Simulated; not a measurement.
**Ti2NF2 monolayer: phonon inputs changed**

Aim: a phonon run on Ti2NF2 monolayer at the usual settings, then tests of other inputs against it.

Program: an electronic-structure code. Level of theory: DFT PBEsol, scalar-relativistic, plane waves, PAW. Results are calculated unless marked as measured.

## Step 1: The structure

The cell holds 5 atoms: 1 N, 2 Ti and 2 F. Cell: a = 3.015 Å, b = 3.015 Å, c = 33.200 Å, α = 90.0°, β = 90.0°, γ = 120.0°. Vacuum lies along c.

## Step 2: Linear response at the zone centre

The cell comes from relaxations at this level that are not shown. The zone centre comes first: it holds the modes that light can see, as far as symmetry allows. No field response is asked, since the mesh shows no gap.

input.yaml reads:

```yaml
crystal:
  lattice:
    - [3.0153097645, 0.0, 0.0]
    - [-1.5076548823, 2.6113348563, 0.0]
    - [0.0, 0.0, 33.2]
  atoms:
    - { symbol: "N", position: [0.0, 0.0, 0.3012048193] }
    - { symbol: Ti, position: [0.3333333333, 0.6666666667, 0.3332737916] }
    - { symbol: Ti, position: [0.6666666667, 0.3333333333, 0.269135847] }
    - { symbol: F, position: [0.6666666667, 0.3333333333, 0.370520269] }
    - { symbol: F, position: [0.3333333333, 0.6666666667, 0.2318893696] }
  periodic: [true, true, false]
kpoints:
  mp_grid: { grid: [18, 18, 1] }
hamiltonian:
  xc: pbesol
scf:
  occupations: { method: methfessel_paxton, width: 0.15 }
output:
  eigenvalues: true
phonons:
  method: dfpt
```

On the command line:

```console
dft run input.yaml --threads 8 --pin off --max-ram 14336MiB --backend cpu --events-out ev --progress --plain --runs-dir out
```

Numbers of over 12 decimals in the logs are rounded to 6 here.

The program printed:

```text
Warning: crystal.symmetry: narrowed to the stabiliser of the run's FFT grids — unitary ops 12 → 6. A phonons.method: dfpt run fills in the rows of the dynamical matrix that it does not solve by its symmetry operations, which is exact only for operations that map its FFT grids onto themselves: filled in by any other, the frequencies could depend on the order in which like atoms are typed, or, by more than the grids' own error, on where the crystal sits among the grids' points. Excluded: 6 operations. The run can therefore solve more perturbations, solve them on more k-points, or both, and cost more. [rest of the remark cut]
Engine: dft, aarch64-unknown-linux-gnu
Pseudopotentials: kind: paw
Pseudopotential: N, paw, valence charge 5, recommended cutoff 420 eV (normal), N.paw
Pseudopotential: Ti, paw, valence charge 12, recommended cutoff 420 eV (normal), Ti.paw
Pseudopotential: F, paw, valence charge 7, recommended cutoff 420 eV (normal), F.paw
Functional definition: PBEsol
  exchange = pbesol_x
  correlation = pbesol_c
Crystal: 5 atoms, lattice volume = 261.416 Å³
Basis set: ecut = 420 eV, 5007 PW (Γ), exchange–correlation on 48×48×450 points (8 copies of the dense FFT grid, shifted against one another)
Bands: 27, of which v1, the nominal top of the filled ones, is band 22 counted from 1 (21 counted from 0)
Symmetry: 12 space group operations
k-points: 91 of 324 (irreducible under 2 space group operations, time reversal used)
Non-local potential: N, projectors of the file, l = 0: 2, l = 1: 2, l = 2: 1
Non-local potential: Ti, projectors of the file, l = 0: 3, l = 1: 2, l = 2: 3, l = 3: 1
Non-local potential: F, projectors of the file, l = 0: 2, l = 1: 2, l = 2: 1
PAW form: soft (Blöchl's): semilocal exchange-correlation on the pseudo side does not see the compensation charge
PAW frozen core: N, regenerated for the run's functional, and the local potential with it (the file was generated under x = pbe(κ = 0.804, μ = 0.219515), c = pbe(β = 0.066725))
PAW frozen core: Ti, regenerated for the run's functional, and the local potential with it (the file was generated under x = pbe(κ = 0.804, μ = 0.219515), c = pbe(β = 0.066725))
PAW frozen core: F, regenerated for the run's functional, and the local potential with it (the file was generated under x = pbe(κ = 0.804, μ = 0.219515), c = pbe(β = 0.066725))
PAW one-centre angular grid: N, 110 points (default); XC on 64 Gauss nodes
PAW one-centre angular grid: Ti, 590 points (default); XC on 64 Gauss nodes
PAW one-centre angular grid: F, 110 points (default); XC on 64 Gauss nodes
Initial density: superposition of atomic densities (neutral atoms: chi_scale 0, normalization atom), corrected by the library's trained network
Initial wavefunctions: pseudopotential atomic-orbital guess
Functional: x = pbesol(κ = 0.804, μ = 0.123457), c = pbesol(β = 0.046)
SCF iter   1: F=—  HF=-6934.511699 eV  |F-HF|=—  |Δ(HF+E_count)|=         —  Δρ=5.57e-3  dr2=5.40e-2  ethr=1.77e-3  ⟨swp⟩=10.7  Hψ=17143  notcnv=0
preconditioner: auto → LDOS  [metal: Δε(μ)=0.020 eV  Ē_g=11.169 eV  σ=0.150 eV  W_gap=0.11  n_scr=20 (ndim 8)  ℏωp=11.9 eV  f_vac=0.786  D(μ)=2.13/eV (n_scr^D=12)  β→1.0]
SCF iter   2: F=—  HF=-6934.511865 eV  |F-HF|=—  |Δ(HF+E_count)|=   1.66e-4  S|Δr|=    0.00e0  Δρ=4.85e-3  dr2=3.34e-2  ethr=1.26e-4  ⟨swp⟩=3.0  Hψ=6965  notcnv=0  defer=56
SCF iter   3: F=—  HF=-6934.500846 eV  |F-HF|=—  |Δ(HF+E_count)|=   1.10e-2  S|Δr|=    0.00e0  Δρ=4.20e-4  dr2=3.50e-4  ethr=7.77e-5  ⟨swp⟩=3.4  Hψ=5830  notcnv=0  defer=56
SCF iter   4: F=—  HF=-6934.501014 eV  |F-HF|=—  |Δ(HF+E_count)|=   1.67e-4  S|Δr|=    0.00e0  Δρ=1.36e-4  dr2=3.98e-5  ethr=8.14e-7  ⟨swp⟩=3.7  Hψ=5728  notcnv=0  defer=56
SCF iter   5: F=—  HF=-6934.501033 eV  |F-HF|=—  |Δ(HF+E_count)|=   1.90e-5  S|Δr|=    0.00e0  Δρ=3.13e-5  dr2=1.46e-6  ethr=9.27e-8  ⟨swp⟩=3.0  Hψ=4810  notcnv=0  defer=56
SCF iter   6: F=—  HF=-6934.501025 eV  |F-HF|=—  |Δ(HF+E_count)|=   7.22e-6  S|Δr|=    0.00e0  Δρ=1.21e-5  dr2=3.20e-7  ethr=3.39e-9  ⟨swp⟩=3.7  Hψ=5857  notcnv=0  defer=56
SCF iter   7: F=—  HF=-6934.501026 eV  |F-HF|=—  |Δ(HF+E_count)|=   3.42e-7  S|Δr|=    0.00e0  Δρ=2.61e-6  dr2=8.01e-9  ethr=7.44e-10  ⟨swp⟩=3.0  Hψ=4292  notcnv=0  defer=56
SCF iter   8: F=—  HF=-6934.501026 eV  |F-HF|=—  |Δ(HF+E_count)|=   1.79e-7  S|Δr|=    0.00e0  Δρ=7.58e-7  dr2=1.33e-9  ethr=1.86e-11  ⟨swp⟩=3.5  Hψ=5779  notcnv=0  defer=56
SCF iter   9: F=—  HF=-6934.501026 eV  |F-HF|=—  |Δ(HF+E_count)|=   2.11e-8  S|Δr|=    0.00e0  Δρ=1.75e-7  dr2=5.15e-11  ethr=3.10e-12  ⟨swp⟩=3.1  Hψ=5218  notcnv=0  defer=56
SCF iter  10: F=-6934.501026 eV  HF=-6934.501026 eV  |F-HF|=1.55e-11  |Δ(HF+E_count)|=  8.19e-10  S|Δr|=    0.00e0  Δρ=2.85e-8  dr2=1.14e-12  ethr=1.00e-12  ⟨swp⟩=17.5  Hψ=20078  notcnv=0
SCF 1 converged in 10 iterations: F = -6934.501026 eV  dr2 = 1.14e-12
  greatest PAW one-centre occupation: 0.999 electrons in one spin orbital (limit 2), on the Ti atom at site 2 (counted from 0), in its partial waves of l = 0
DFPT response loops at Γ: preconditioner auto → none (partly filled bands, converged f_vac=0.786); β = 0.50; Broyden in place of MSR1
SCF converged after 10 iterations
Stability not checked: this state was not tested for a lower state beside it, because cold or Methfessel-Paxton smearing, or corrected tetrahedra, fill the levels in a way that the test cannot read (fill_not_monotonic; see scf.lower_state_search)
Free energy (F): -6934.501026 eV
Harris-Foulkes:  -6934.501026 eV  (|F-HF|=1.55e-11)
Internal energy: -6934.498284 eV  (E = F + TS)
E sigma→0 (E₀):  -6934.500340 eV
Entropy (-TS):   -0.002742 eV (-0.548 meV/atom)
Fermi energy:    -4.332446 eV
--- Per-component energies (eV) ---
  E_band       = -1087.062935
  E_kinetic    = 1095.728278
  E_local      = -140124.464443  (includes V_loc(G=0)·N_el)
  E_nonlocal   = 211.033698
  E_hartree    = 69374.504320
  E_xc         = -413.575582
  E_vxc        = -526.451410  (∫ρ·V_xc dr)
  E_paw        = -2554.997056  (= ΣΔE_a)
  E_vpaw       = -491.922038  (= ΣTr[D̂ρ^β])
  E_aug_tail   = 0.004270  (compensation charges beyond the density's cutoff)
  E_ewald      = 65476.876479
  E_core_change = 0.391753  (= ΣΔE_core)
  E_smearing   = -0.002742  (= −TS)
  E_closure    = 0.000000  (closes the sum)
  Σ components = -6934.501026   (vs F -6934.501026, Δ=0.00e0)
--- Band table (eV; the first three rows and the last of 91) ---
  k-point 0: bands = [... 18 lower, -9.3216, -9.3216, -5.0252, -5.0252, -4.2954, -2.9845, -2.9845, -2.9612, ... 1 higher]
  k-point 1: bands = [... 18 lower, -9.4196, -9.3506, -5.0867, -4.9694, -4.2956, -3.0626, -2.9840, -2.9053, ... 1 higher]
  k-point 2: bands = [... 18 lower, -9.6169, -9.4269, -5.2657, -4.8094, -4.2738, -3.1494, -2.9596, -2.9399, ... 1 higher]
  k-point 90: bands = [... 18 lower, -10.3228, -9.8512, -5.3216, -4.6982, -3.0368, -2.7906, -2.6195, -2.2155, ... 1 higher]
--- Phonons (Γ-DFPT): 10 representative perturbations + reference, on 91 of 324 k-points (Σ response iterations 55) ---
  ASR residual: 2.447e-5 → 0.000e0 eV/Å²; symmetrization residual: 2.730e-5 eV/Å²
  The last average, over the group as it would stand without the narrowing to the FFT grids, took up to 1.619e-6 eV/Å² of the zone centre's force constants
  ASR residual per site (eV/Å²): 2.45e-5 3.59e-6 5.04e-6 1.89e-5 1.90e-5
  Γ frequencies (cm⁻¹): 0.00 0.00 0.00 202.55 202.55 249.88 283.27 283.27 302.63 302.63 465.02 512.24 601.19 693.39 693.39
  non-analytic LO–TO correction: not included (Born effective charges unavailable; polar crystals: no LO–TO splitting at Γ)
```

It took 2.2 min on 8 threads of Arm Neoverse V2, shared host; peak memory 2.5 GiB.

This run has no spin polarisation, although Ti can carry a moment.

This step gave:

* gap on the k-mesh: 0 eV
* sum-rule residual before enforcement: 2.45e-5 eV/Å²
* point group: -3m
* area per atom: 1.575 Å²
* highest optical mode at the zone centre (no LO-TO term): 693.4 cm⁻¹
* lowest optical zone-centre mode: 202.6 cm⁻¹

Patterns of degenerate modes are one choice out of their space. Modes at Γ, with each element's share of the kinetic energy:

| mode | frequency (cm⁻¹) | symmetry | N % | Ti % | F % |
| --- | --- | --- | --- | --- | --- |
| 1 | 0.0 | acoustic | 9 | 65 | 26 |
| 2 | 0.0 | acoustic | 9 | 65 | 26 |
| 3 | 0.0 | acoustic | 9 | 65 | 26 |
| 4 | 202.6 | Eg | 0 | 38 | 62 |
| 5 | 202.6 | Eg | 0 | 38 | 62 |
| 6 | 249.9 | A1g | 0 | 53 | 47 |
| 7 | 283.3 | Eu | 3 | 22 | 74 |
| 8 | 283.3 | Eu | 3 | 22 | 74 |
| 9 | 302.6 | Eg | 0 | 62 | 38 |
| 10 | 302.6 | Eg | 0 | 62 | 38 |
| 11 | 465.0 | A2u | 9 | 18 | 73 |
| 12 | 512.2 | A1g | 0 | 47 | 53 |
| 13 | 601.2 | A2u | 81 | 17 | 1 |
| 14 | 693.4 | Eu | 87 | 13 | 0 |
| 15 | 693.4 | Eu | 87 | 13 | 0 |

Displacements in mode 4 (202.6 cm⁻¹), the largest set to 1:
```
N1   0.00  0.00  0.00
Ti2  0.13  0.50  0.00
Ti3 -0.13 -0.50  0.00
F4   0.26  1.00  0.00
F5  -0.26 -1.00  0.00
```

Displacements in mode 12 (512.2 cm⁻¹), the largest set to 1:
```
N1   0.00  0.00  0.00
Ti2  0.00  0.00  0.59
Ti3  0.00  0.00 -0.59
F4   0.00  0.00 -1.00
F5   0.00  0.00  1.00
```

Before it was imposed, the acoustic sum rule was missed by 2.4e-5 eV/Å². Small misses are needed for a sound result but don't prove that mesh and cutoff are converged. The lowest optical mode is real, 203 cm⁻¹.

## Step 3: The dispersion

Stability and thermal properties need the whole zone. Linear response on a 4×4×1 q mesh gives force constants as far as a supercell of that size would.

input.yaml, as its differences from that of step 2:

```diff
@@ -13,3 +13,3 @@
 kpoints:
-  mp_grid: { grid: [18, 18, 1] }
+  mp_grid: { grid: [20, 20, 1] }
 hamiltonian:
@@ -22 +22,10 @@
   method: dfpt
+  qmesh: [4, 4, 1]
+  temperatures: { t_max: 1000, t_step: 50 }
+  qpath:
+    path:
+      - [0.0, 0.0, 0.0]
+      - [0.5, 0.0, 0.0]
+      - [0.33333333, 0.33333333, 0.0]
+      - [0.0, 0.0, 0.0]
+    npoints: 10
```

The program printed:

```text
[...]
Crystal: 5 atoms, lattice volume = 261.416 Å³
Basis set: ecut = 420 eV, 5007 PW (Γ), exchange–correlation on 48×48×450 points (8 copies of the dense FFT grid, shifted against one another)
Bands: 27, of which v1, the nominal top of the filled ones, is band 22 counted from 1 (21 counted from 0)
Symmetry: 12 space group operations
k-points: 44 of 400 (irreducible under 6 space group operations, time reversal used)
[...]
SCF iter   1: F=—  HF=-6934.515623 eV  |F-HF|=—  |Δ(HF+E_count)|=         —  Δρ=5.57e-3  dr2=5.40e-2  ethr=1.77e-3  ⟨swp⟩=10.8  Hψ=8215  notcnv=0
[...]
SCF iter  10: F=-6934.504927 eV  HF=-6934.504927 eV  |F-HF|=1.18e-10  |Δ(HF+E_count)|=   1.13e-9  S|Δr|=    0.00e0  Δρ=3.59e-8  dr2=2.67e-12  ethr=1.00e-12  ⟨swp⟩=17.4  Hψ=9651  notcnv=0
SCF 1 converged in 10 iterations: F = -6934.504927 eV  dr2 = 2.67e-12
[...]
phonons: the bands overlap, so this run is a metal and interpolates without the dipole-dipole term. If the crystal is really an insulator or semiconductor, its LO-TO splitting is missing
NSCF: frozen V_eff on 44 k-points
[...]
DFPT response loops at q = (0, 0, 0) (fractional): preconditioner auto → none (partly filled bands, converged f_vac=0.786); β = 0.50; Broyden in place of MSR1
[...]
SCF converged after 10 iterations
[...]
Free energy (F): -6934.504927 eV
[...]
Internal energy: -6934.506371 eV  (E = F + TS)
E sigma→0 (E₀):  -6934.505288 eV
Entropy (-TS):   0.001444 eV (0.289 meV/atom)
Fermi energy:    -4.344349 eV
[...]
--- Band table (eV; the first three rows and the last of 44) ---
  k-point 0: bands = [... 18 lower, -9.3199, -9.3199, -5.0247, -5.0247, -4.2956, -2.9843, -2.9843, -2.9613, ... 1 higher]
  k-point 1: bands = [... 18 lower, -9.4000, -9.3435, -5.0745, -4.9793, -4.2962, -3.0529, -2.9843, -2.9036, ... 1 higher]
  k-point 2: bands = [... 18 lower, -9.6029, -9.4072, -5.2209, -4.8483, -4.2818, -3.1349, -2.9669, -2.9329, ... 1 higher]
  k-point 43: bands = [... 18 lower, -10.5426, -9.8611, -4.6665, -4.2363, -4.0829, -2.6245, -2.5049, -2.4804, ... 1 higher]
--- Phonons (Γ-DFPT): 10 representative perturbations + reference (Σ response iterations 51) ---
  ASR residual: 8.435e-5 → 0.000e0 eV/Å²; symmetrization residual: 1.093e-5 eV/Å²
[...]
ASR residual per site (eV/Å²): 8.44e-5 1.63e-5 2.65e-5 6.89e-6 2.25e-5
[...]
--- Phonons (arbitrary-q DFPT): 4 irreducible q on the 4×4×1 mesh ---
  q = [0.0000, 0.0000, 0.0000] (star 1, of the zone-centre solve; hermiticity 9.26e-7, symmetrization 5.58e-11, taken by the last average 3.34e-7): -0.00 -0.00 -0.00 202.45 202.45 261.26 283.25 283.25 308.62 308.62 467.37 517.66 602.84 694.84 694.84
  q = [0.0000, 0.2500, 0.0000] (star 6, 15 solved perturbations on 210 of 400 k-point pairs; hermiticity 7.77e-7, symmetrization 1.47e-10, taken by the last average 1.07e-6): 108.33 132.20 196.05 207.01 233.28 257.12 281.53 284.17 301.45 350.92 430.90 441.62 594.75 684.85 691.68
[...]
q = [0.2500, 0.2500, 0.0000] (star 6, 10 solved perturbations in 3050 linear systems a pass and spin channel, the states on 400 of 400 k-point pairs; hermiticity 3.96e-7, symmetrization 8.99e-11, taken by the last average 3.81e-7): 187.19 190.74 222.76 235.58 247.57 254.84 268.03 276.09 302.29 336.04 391.24 401.02 598.14 665.63 693.08
  sum rule: each row above includes the acoustic sum rule's correction from the zone centre's row sums; it moved no ω² by more than (1.28 cm⁻¹)²
  mesh force constants: q→R imaginary residual 4.61e-18; ASR residual 8.435e-5 → 0.000e0 eV/Å²; symmetrization residual 2.487e-14 eV/Å²
  interpolated dispersion: 31 rows × 15 modes
  density of states and harmonic sums: on the 24×24×1 q-mesh, interpolated from the force constants of a 4×4×1 supercell (no non-analytic term)
  largest difference from the sums on the solved wave vectors: F 4.60e-2 eV, S 6.17e-5 and C_V 1.57e-5 eV/K
  zero-point energy: 0.323751 eV/cell   skipped modes (ω ≤ 0): 3   left out of the sums: 3.47e-4 of the cell's modes: C_V's classical limit lies that fraction below 3 k_B per atom; for a crystal, a wire or a layer, F and S can be off by more, and a phonons.interpolated_qmesh denser along its periods is the remedy for the sampling
```

The job ended after 17 min (8 threads; peak memory 5.7 GiB; 2.2 h of CPU time).

This step gave:

| Item | Value |
| --- | --- |
| sum-rule residual before enforcement | 8.44e-5 eV/Å² |
| lowest frequency on the path | 0 cm⁻¹ |
| highest frequency on the path or at a solved wavevector | 696.7 cm⁻¹ |
| mean frequency | 348.2 cm⁻¹ |
| highest optical mode at the zone centre (no LO-TO term) | 694.8 cm⁻¹ |
| lowest optical zone-centre mode | 202.4 cm⁻¹ |
| lowest mode on the q mesh (acoustic modes at Γ apart) | 108.3 cm⁻¹ |
| zero-point energy per atom | 64.75 meV |
| heat capacity at 300 K | 19.52 J/(mol atoms K) |
| vibrational entropy at 300 K | 18.37 J/(mol atoms K) |
| edges of the widest gap between branches, on path and mesh | 517.7, 594.5 cm⁻¹ |

Frequencies (cm⁻¹) solved at each irreducible wavevector; negative means imaginary. Frequencies by wavevector, by row:

| q in reciprocal lattice units | star | mode 1 | mode 2 | mode 3 | mode 4 | mode 13 | mode 14 | mode 15 |
| --- | --- | --- | --- | --- | --- | --- | --- | --- |
| 0 0 0 | 1 | 0 | 0 | 0 | 202.4 | 602.8 | 694.8 | 694.8 |
| 0 0.25 0 | 6 | 108.3 | 132.2 | 196.1 | 207 | 594.8 | 684.9 | 691.7 |
| 0 -0.5 0 | 3 | 184.9 | 201.4 | 208.6 | 251.6 | 595.6 | 667.8 | 688.9 |
| 0.25 0.25 0 | 6 | 187.2 | 190.7 | 222.8 | 235.6 | 598.1 | 665.6 | 693.1 |

Symmetry leaves 4 wavevectors to solve. The lowest mode among them, the acoustic zeros apart, lies at q = (0, 0.25, 0) and is real, 108 cm⁻¹.

## Step 4: Test: fixed occupations

The change under test: fixed occupations. Fixed occupations suit insulators. Against the base run the input also has a 2×2×1 q mesh, a 18×18×1 k mesh and a cap on SCF iterations.

input.yaml, as its differences from that of step 3:

```diff
@@ -13,3 +13,3 @@
 kpoints:
-  mp_grid: { grid: [20, 20, 1] }
+  mp_grid: { grid: [18, 18, 1] }
 hamiltonian:
@@ -17,3 +17,4 @@
 scf:
-  occupations: { method: methfessel_paxton, width: 0.15 }
+  occupations: { method: fixed }
+  max_iter: 100
 output:
@@ -22,3 +23,3 @@
   method: dfpt
-  qmesh: [4, 4, 1]
+  qmesh: [2, 2, 1]
   temperatures: { t_max: 1000, t_step: 50 }
```

The program printed:

```text
Error: inconsistent input (scf.occupations.method, magnetization): a σ = 0 step fill (method: fixed, or a smearing width below the step floor) cannot realise an odd electron count (43) without a locked total moment — the per-k integer fill puts the same N_el/2 bands in each spin channel; set magnetization.spin_polarized: true with magnetization.spin_locking.lock_magnetization: hard and an odd magnetization.initial_magnetization (the unpaired electron then fills one channel), or use a smearing method with a finite width, such as fermi_dirac
```

The job ended after 0.07 s (8 threads; peak memory 0.09 GiB).

The program refused the input before any cycle.

The program's message: “Error: inconsistent input (scf.occupations.method, magnetization): a σ = 0 step fill (method: fixed, or a smearing width below the step floor) cannot realise an odd electron count (43) without a locke …”

The fault put into the input: fixed occupations on a metal.

(Continued in part 2 of 2.)

[Logs are printed without paths, hosts, clocks, repeated set-up lines and the standing remarks that a program may print on its own settings, such as how far it seeks lower states.]

[Hosts, paths, dates, database ids (printed as entryN), source tags and the programs' standing remarks are cut or masked in the printed files.]
